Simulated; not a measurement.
Records of electronic-structure calculations.

```json
{"subject": "AlBiP2 (invented, CuAu-ordered zincblende type): relaxation and first checks", "lattice_ang": [[4.0295, 0.0, 0.0], [0.0, 4.0295, 0.0], [0.0, 0.0, 6.2038]], "atoms": [["Al", 1.0, 0.0, 0.0], ["Bi", 0.5, 0.5, 0.5], ["P", 1.0, 0.5, 0.1993], ["P", 0.5, 0.0, 0.8007]], "method": "DFT LDA, scalar-relativistic, plane waves, PAW", "program": "unnamed code", "settings_of_one_run": "cutoff 420 eV, 10×10×8 k-mesh, Gaussian occupations, smearing width 0.1 eV", "cost": "4 runs, 47 s in all on 2 threads of Intel Xeon Platinum 8375C at 2.90GHz (Ice Lake), shared host (the runs of this entry)", "notes": "The structure was built from a prototype and need not be the compound’s stable phase. The structure was built on a prototype and is not known to exist; its stability against other structures was not tested.", "results": {"volume_per_atom": "25.2 Å³", "gap_on_the_k_mesh_of_the_ground_state": "0 eV"}}
```

[Launcher and loader lines and one remark on files are left out of these logs.]

[Logs are printed without paths, hosts, clocks, repeated set-up lines and the standing remarks that a program may print on its own settings, such as how far it seeks lower states.]

[Hosts, paths, dates, database ids (printed as entryN), source tags and the programs' standing remarks are cut or masked in the printed files.]
